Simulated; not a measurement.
# The stack of 2H-WSe2 under 1T-GeBr2, shifted by two thirds of the diagonal between two gates, part 3 of 3

How does the stack of 2H-WSe2 under 1T-GeBr2, shifted by two thirds of the diagonal take up charge from its gate?

Plane-wave DFT, PBE-D3(BJ), built-in PAW.

So far. Step 7 (Gated layer, added electrons 7×10¹³ per cm²): Against the uncharged case this takes +3.95 V.

## Step 8: Gated layer, added electrons 11×10¹³ per cm²

File input.yaml:

```yaml
crystal:
  lattice:
    - [3.483918913, 0.0, 0.0]
    - [-1.7419594565, 3.0171622834, 0.0]
    - [0.0, 0.0, 50.3056897347]
  atoms:
    - { symbol: Se, position: [0.3333333333, 0.6666666667, 0.3945875726] }
    - { symbol: W, position: [0.0, 0.0, 0.4267181807] }
    - { symbol: Se, position: [0.3333333333, 0.6666666667, 0.4588102563] }
    - { symbol: Br, position: [0.3333333333, 0.6666666667, 0.530835413] }
    - { symbol: Ge, position: [0.6666666667, 0.3333333333, 0.5681520715] }
    - { symbol: Br, position: [0.0, 0.0, 0.6054124274] }
  periodic: [true, true, false]
  symmetry: { detect: true }
total_charge: -0.115628
kpoints:
  mp_grid: { grid: [48, 48, 1] }
  band_path:
    path: [[0, 0, 0], [0.5, 0, 0], [0.33333333, 0.33333333, 0], [0, 0, 0]]
    npoints: 16
hamiltonian:
  xc: pbe
  dispersion: d3bj
scf:
  occupations: { method: fermi_dirac, width: 0.02585 }
  convergence: { dr2_threshold: 1.0e-10 }
output:
  forces: true
  eigenvalues: true
  write_potential: true
  write_density: true
  volumetric_format: npy
external_charges:
  - { charge: 0, barrier: 10, axis: 3, height: 34.956, sigma: 0.25 }
  - { charge: 0.057814, axis: 3, height: 36.456, sigma: 0.5 }
  - { charge: 0, barrier: 10, axis: 3, height: 15.35, sigma: 0.25 }
  - { charge: 0.057814, axis: 3, height: 13.85, sigma: 0.5 }
```

Launch:

```console
$ dft run input.yaml --threads 8 --pin off --max-ram 12288MiB --backend cpu --events-out ev --progress --plain --runs-dir out
```

Numbers of over 12 decimals in the logs are rounded to 6 here.

The program printed:

```text
[...]
Crystal: 6 atoms, lattice volume = 528.791 Å³
Basis set: ecut = 420 eV, 10315 PW (Γ), exchange–correlation on 48×48×720 points (8 copies of the dense FFT grid, shifted against one another)
Bands: 45, of which v1, the nominal top of the filled ones, is band 37 counted from 1 (36 counted from 0)
Symmetry: 6 space group operations
[...]
k-points: 217 of 2304 (time reversal used)
[...]
--- Band table (eV; the first three rows and the last of 217) ---
  k-point 0: bands = [... 33 lower, -1.7866, -1.7866, -1.3250, -0.0229, 2.2009, 2.3219, 2.3219, 2.5927, ... 4 higher]
  k-point 1: bands = [... 33 lower, -1.7958, -1.7773, -1.2940, -0.0274, 2.2214, 2.3058, 2.3330, 2.5652, ... 4 higher]
  k-point 2: bands = [... 33 lower, -1.8226, -1.7188, -1.2231, -0.0413, 2.2556, 2.2797, 2.3656, 2.4998, ... 4 higher]
  k-point 216: bands = [... 33 lower, -3.1821, -2.2877, -2.1783, -0.2772, 0.8017, 1.4033, 1.4177, 2.8031, ... 4 higher]
[key lines of the parts left out:]
SCF converged after 20 iterations
Free energy (F): -31188.732272 eV
Fermi energy:    1.041102 eV
```

Elapsed: 2.4 min, on 8 threads of Intel Xeon Platinum 8175M at 2.50GHz (Skylake/Cascade Lake), shared host; peak memory 3.8 GiB.

Running mean over a fixed 2.7 Å (it still follows the layers) of the planar mean; beyond a gate it holds the 10 eV model barrier. The electron's electrostatic potential energy less the Fermi level by z:

z (Å), electron's electrostatic potential energy less the Fermi level (eV) and a bar from the least value:
```
        4       9.22 ##############################
        6       9.22 ##############################
        8       9.22 ##############################
       10       9.22 ##############################
       12       9.22 ##############################
       14       9.33 ##############################
       16       3.90 #####################
       18       1.91 ##################
       20      -5.66 ######
       22      -9.48 
       24      -0.53 ##############
       26      -3.66 #########
       28      -7.70 ###
       30      -7.49 ###
       32       0.21 ###############
       34       2.56 ###################
       36       8.21 ############################
       38       8.71 #############################
       40       8.70 #############################
       42       8.70 #############################
       44       8.70 #############################
       46       8.70 #############################
```

Against the uncharged case this takes +5.72 V.

## Step 9: Gated layer, added electrons -2×10¹³ per cm²

input.yaml, the sections that differ from step 8:

```yaml
total_charge: 0.021024
output:
  forces: true
  eigenvalues: true
  dos: { projected: true, e_range: [-3, 3], de: 0.01 }
  write_potential: true
  write_density: true
  volumetric_format: npy
  elf: true
external_charges:
  - { charge: 0, barrier: 10, axis: 3, height: 34.956, sigma: 0.25 }
  - { charge: -0.010512, axis: 3, height: 36.456, sigma: 0.5 }
  - { charge: 0, barrier: 10, axis: 3, height: 15.35, sigma: 0.25 }
  - { charge: -0.010512, axis: 3, height: 13.85, sigma: 0.5 }
# crystal, kpoints, hamiltonian, scf: as in step 8
```

The program printed:

```text
[...]
Crystal: 6 atoms, lattice volume = 528.791 Å³
Basis set: ecut = 420 eV, 10315 PW (Γ), exchange–correlation on 48×48×720 points (8 copies of the dense FFT grid, shifted against one another)
Bands: 45, of which v1, the nominal top of the filled ones, is band 37 counted from 1 (36 counted from 0)
Symmetry: 6 space group operations
[...]
k-points: 217 of 2304 (time reversal used)
[...]
--- Band table (eV; the first three rows and the last of 217) ---
  k-point 0: bands = [... 33 lower, -7.2873, -7.2873, -6.8080, -6.0216, -3.7375, -3.7375, -3.4557, -3.4557, ... 4 higher]
  k-point 1: bands = [... 33 lower, -7.3161, -7.2867, -6.7755, -6.0257, -3.7524, -3.7264, -3.4792, -3.4634, ... 4 higher]
  k-point 2: bands = [... 33 lower, -7.4002, -7.2880, -6.7036, -6.0384, -3.7936, -3.6935, -3.5407, -3.4862, ... 4 higher]
  k-point 216: bands = [... 33 lower, -9.1831, -8.1559, -7.6768, -6.3632, -5.3141, -3.9993, -3.9749, -3.1780, ... 4 higher]
[key lines of the parts left out:]
SCF converged after 16 iterations
Free energy (F): -31188.426323 eV
Fermi energy:    -6.040883 eV
```

Elapsed: 2.2 min, on 8 threads; peak memory 3.8 GiB.

Against the uncharged case this takes -1.36 V.

## Step 10: Gated layer, added electrons -6×10¹³ per cm²

input.yaml, as its differences from that of step 9:

```diff
@@ -14,3 +14,3 @@
   symmetry: { detect: true }
-total_charge: 0.021024
+total_charge: 0.06307
 kpoints:
@@ -36,4 +36,4 @@
   - { charge: 0, barrier: 10, axis: 3, height: 34.956, sigma: 0.25 }
-  - { charge: -0.010512, axis: 3, height: 36.456, sigma: 0.5 }
+  - { charge: -0.031535, axis: 3, height: 36.456, sigma: 0.5 }
   - { charge: 0, barrier: 10, axis: 3, height: 15.35, sigma: 0.25 }
-  - { charge: -0.010512, axis: 3, height: 13.85, sigma: 0.5 }
+  - { charge: -0.031535, axis: 3, height: 13.85, sigma: 0.5 }
```

The program printed:

```text
[...]
Crystal: 6 atoms, lattice volume = 528.791 Å³
Basis set: ecut = 420 eV, 10315 PW (Γ), exchange–correlation on 48×48×720 points (8 copies of the dense FFT grid, shifted against one another)
Bands: 45, of which v1, the nominal top of the filled ones, is band 37 counted from 1 (36 counted from 0)
Symmetry: 6 space group operations
[...]
k-points: 217 of 2304 (time reversal used)
[...]
--- Band table (eV; the first three rows and the last of 217) ---
  k-point 0: bands = [... 33 lower, -9.0057, -9.0057, -8.5458, -7.8676, -5.6012, -5.6012, -5.3139, -5.3139, ... 4 higher]
  k-point 1: bands = [... 33 lower, -9.0374, -9.0062, -8.5140, -7.8711, -5.6158, -5.5901, -5.3359, -5.3216, ... 4 higher]
  k-point 2: bands = [... 33 lower, -9.1266, -9.0096, -8.4447, -7.8817, -5.6565, -5.5573, -5.3944, -5.3443, ... 4 higher]
  k-point 216: bands = [... 33 lower, -10.9688, -9.9971, -9.4036, -8.2274, -7.1877, -5.7346, -5.6975, -5.0255, ... 4 higher]
[key lines of the parts left out:]
SCF converged after 14 iterations
Free energy (F): -31188.136441 eV
Fermi energy:    -7.932897 eV
```

Elapsed: 2.3 min, on 8 threads; peak memory 3.8 GiB.

The density of states has structure finer than the step of the table below, so its rows give means over 0.2 eV, whole bins alone (the curve runs from -3 to 1.99 eV). Peaks (eV: height): -1.86: 8.96, -1.29: 8.82, -0.98: 7.31, 1.65: 10.8, 1.86: 27.9.

Density of states against energy, zero at the Fermi level; means over each step:

```tsv
energy (eV)	density of states (states/eV a cell)
-2.8	4.70
-2.6	4.75
-2.4	5.03
-2.2	3.79
-2.0	4.73
-1.8	6.40
-1.6	4.70
-1.4	5.56
-1.2	5.23
-1.0	4.84
-0.8	3.51
-0.6	2.50
-0.4	2.25
-0.2	1.00
0.0	0.821
0.2	0
0.4	0
0.6	0
0.8	0.222
1.0	0.393
1.2	0.555
1.4	0.876
1.6	4.95
1.8	5.60
```

Against the uncharged case this takes -3.25 V.

## Step 11: The series together

This step: plane-wave DFT, PBE-D3(BJ), built-in PAW; charging by gates.

The potential behind each gate is read from every run and counted from the uncharged case.

Voltage on the gate against the layer's Fermi level, from the uncharged case, mean of the two gates. Gate voltage against added electrons:

```tsv
added electrons (10¹³ per cm²)	gate voltage (V)
-6.00	-3.25
-2.00	-1.36
0.00	0
1.00	0.902
2.00	1.46
4.00	2.55
7.00	3.95
11.00	5.72
```

Charge step over voltage step between neighbouring densities. Total capacitance against added electrons:

```tsv
added electrons (10¹³ per cm²)	total capacitance (µF/cm²)
-4.00	3.39
-1.00	2.36
0.50	1.78
1.50	2.88
3.00	2.94
5.50	3.43
9.00	3.61
```

By hand: 10¹³ electrons per cm² are 0.001 e/Å², which by Gauss's law end a field of 0.181 V/Å. At 11×10¹³ electrons per cm², shared by two gates, the field towards a gate is 0.995 V/Å, which over the 6 Å from the outer atoms would drop 5.97 V; the run needs 5.72 V.

## Step 12: Varying the input: scf.algorithm = "density_mixing"

This step: plane-wave DFT, PBE-D3(BJ), built-in PAW.

A run with a changed input: it repeats the earlier run at 1 × 10¹³ added electrons per cm² with scf.algorithm to density_mixing.

input.yaml, the sections that differ from step 10:

```yaml
total_charge: -0.010512
scf:
  occupations: { method: fermi_dirac, width: 0.02585 }
  convergence: { dr2_threshold: 1.0e-10 }
  algorithm: density_mixing
output:
  forces: true
  eigenvalues: true
  write_potential: true
  write_density: true
  volumetric_format: npy
external_charges:
  - { charge: 0, barrier: 10, axis: 3, height: 34.956, sigma: 0.25 }
  - { charge: 0.005256, axis: 3, height: 36.456, sigma: 0.5 }
  - { charge: 0, barrier: 10, axis: 3, height: 15.35, sigma: 0.25 }
  - { charge: 0.005256, axis: 3, height: 13.85, sigma: 0.5 }
# crystal, kpoints, hamiltonian: as in step 10
```

The program printed:

```text
[...]
Crystal: 6 atoms, lattice volume = 528.791 Å³
Basis set: ecut = 420 eV, 10315 PW (Γ), exchange–correlation on 48×48×720 points (8 copies of the dense FFT grid, shifted against one another)
Bands: 45, of which v1, the nominal top of the filled ones, is band 37 counted from 1 (36 counted from 0)
Symmetry: 6 space group operations
[...]
k-points: 217 of 2304 (time reversal used)
[...]
SCF iter  19: F=-31188.585011 eV  HF=-31188.585011 eV  |F-HF|=6.18e-10  |Δ(HF+E_count)|=   1.10e-9  Δρ=7.73e-8  dr2=5.75e-11  ethr=1.00e-12  ⟨swp⟩=24.8  Hψ=85992  notcnv=0
SCF 1 converged in 19 iterations: F = -31188.585011 eV  dr2 = 5.75e-11
[...]
SCF converged after 19 iterations
Free energy (F): -31188.585011 eV
[...]
Internal energy: -31188.584554 eV  (E = F + TS)
E sigma→0 (E₀):  -31188.584783 eV
Entropy (-TS):   -0.000457 eV (-0.076 meV/atom)
Fermi energy:    -3.780357 eV
[...]
--- Forces (eV/Å), atoms and charges each counted from 1 ---
  atom   1  Se     0.00000000    -0.00000000     0.01996814
  atom   2  W      0.00000000     0.00000000     0.00060335
  atom   3  Se     0.00000000    -0.00000000    -0.01994377
  atom   4  Br     0.00000000     0.00000000     0.01480878
  atom   5  Ge     0.00000000     0.00000000    -0.03403463
  atom   6  Br    -0.00000000     0.00000000     0.01877103
  external charge   1     0.00000000     0.00000000     0.00029606
  external charge   2     0.00000000     0.00000000    -0.00023776
  external charge   3     0.00000000     0.00000000    -0.00046871
  external charge   4     0.00000000     0.00000000     0.00023776
  max |Σ_I F_I| component, the external charges' with the atoms': 2.37e-7 eV/Å
--- Band table (eV; the first three rows and the last of 217) ---
  k-point 0: bands = [... 33 lower, -6.0989, -6.0989, -5.5629, -4.5598, -2.2496, -2.2496, -1.9723, -1.9723, ... 4 higher]
  k-point 1: bands = [... 33 lower, -6.1250, -6.0978, -5.5321, -4.5646, -2.2648, -2.2385, -2.0007, -1.9800, ... 4 higher]
  k-point 2: bands = [... 33 lower, -6.1648, -6.0981, -5.4615, -4.5795, -2.3067, -2.2056, -2.0660, -2.0028, ... 4 higher]
  k-point 216: bands = [... 33 lower, -7.7219, -6.6961, -6.4844, -4.8717, -3.8125, -2.7940, -2.7854, -1.7119, ... 4 higher]
```

It took 2.5 min on 8 threads; peak memory 3.8 GiB.

This step gave:

```yaml
energy_at_zero_smearing: -31188.5848 eV
potential_beyond_the_upper_barrier_and_gate_less_the_barrier_from_the_fermi_level: 3.736 eV
```

The electronic bands at the labelled points (eV, zero at the Fermi level):

```tsv
point	band 34	band 35	band 36	band 37	band 38	band 39	band 40	band 41
Γ	-2.32	-2.32	-1.78	-0.78	1.53	1.53	1.81	1.81
halfway	-2.68	-2.35	-1.80	-1.63	0.92	1.12	1.23	1.56
M	-3.02	-2.62	-2.39	-1.81	0.64	0.81	1.12	1.90
halfway	-3.70	-2.77	-2.52	-1.45	0.53	0.80	1.48	1.60
K	-3.94	-2.92	-2.70	-1.09	-0.03	0.99	0.99	2.07
halfway	-3.22	-2.17	-1.77	-1.63	0.78	1.12	1.27	1.49
Γ	-2.32	-2.32	-1.78	-0.78	1.53	1.53	1.81	1.81
```

```tsv
quantity	this run	earlier run	difference
potential beyond the upper barrier and gate, less the barrier, from the Fermi level (eV)	3.736	3.736	0
```

Nothing in the table moves by 0.01 in its unit.

## Step 13: A changed input

This step: plane-wave DFT, PBE-D3(BJ), built-in PAW, but for the change named below.

An input spoilt on purpose, to show how the run answers: it repeats the earlier run at 1 × 10¹³ added electrons per cm² with magnetization.spin_polarized to [1, 2], and scf.max_iter set to 50.

input.yaml, as its differences from that of step 12:

```diff
@@ -26,3 +26,3 @@
   convergence: { dr2_threshold: 1.0e-10 }
-  algorithm: density_mixing
+  max_iter: 50
 output:
@@ -38 +38,3 @@
   - { charge: 0.005256, axis: 3, height: 13.85, sigma: 0.5 }
+magnetization:
+  spin_polarized: [1, 2]
```

The program printed:

```text
Error: YAML parse error: error: line 40 column 19: expected string scalar
  --> <input>:40:19
   |
38 |   - { charge: 0.005256, axis: 3, height: 13.85, sigma: 0.5 }
39 | magnetization:
40 |   spin_polarized: [1, 2]
   |                   ^ expected string scalar
```

It took 0.03 s on 8 threads; peak memory 0.035 GiB.

The input was rejected at the start.

The program's message: “Error: YAML parse error: error: line 40 column 19: expected string scalar”

The fault put into the input: a value of the wrong type.

## Step 14: What came out

| Property | Result |
| --- | --- |
| gap with uncharged gates | 0.731 eV |
| gate voltage at 6×10¹³ holes per cm² | -3.25 V |
| gate voltage at 11×10¹³ electrons per cm² | +5.72 V |
| total capacitance near 9×10¹³ electrons per cm² | 3.61 µF/cm² |

What this shows: Putting 11×10¹³ electrons per cm² on the layer takes +5.72 V on the gates; how far the Fermi level moves against the bands is taken for single layers without spin and with an even electron count alone. Between the first holes and the first electrons the voltage runs over 2.26 V: the drop across the plates for that charge, plus the way of the Fermi level through the region of the 0.73 eV gap. The zero of the voltage lies where the smearing puts the uncharged Fermi level. Plates 6 Å apart on both sides would give 2.95 µF/cm² in vacuum; the computed total runs from 1.8 to 3.61 µF/cm². A value over that of the plates means that the screening charge has its centre outside the outer atoms; a low density of states works the other way. Few carriers sample few k-points, so the slopes at the lowest densities depend on the mesh and on the temperature. The gates are charged sheets behind model barriers, not atoms. Spin-orbit coupling is left out, which matters for the bands of elements this heavy.

[Logs are printed without paths, hosts, clocks, repeated set-up lines and the standing remarks that a program may print on its own settings, such as how far it seeks lower states.]

[Hosts, paths, dates, database ids (printed as entryN), source tags and the programs' standing remarks are cut or masked in the printed files.]

[Maps of the electrostatic potential energy from the program leave out the sawtooth potential of an applied field or a dipole correction, so their vacuum need not be flat; planar profiles and work functions include it.]
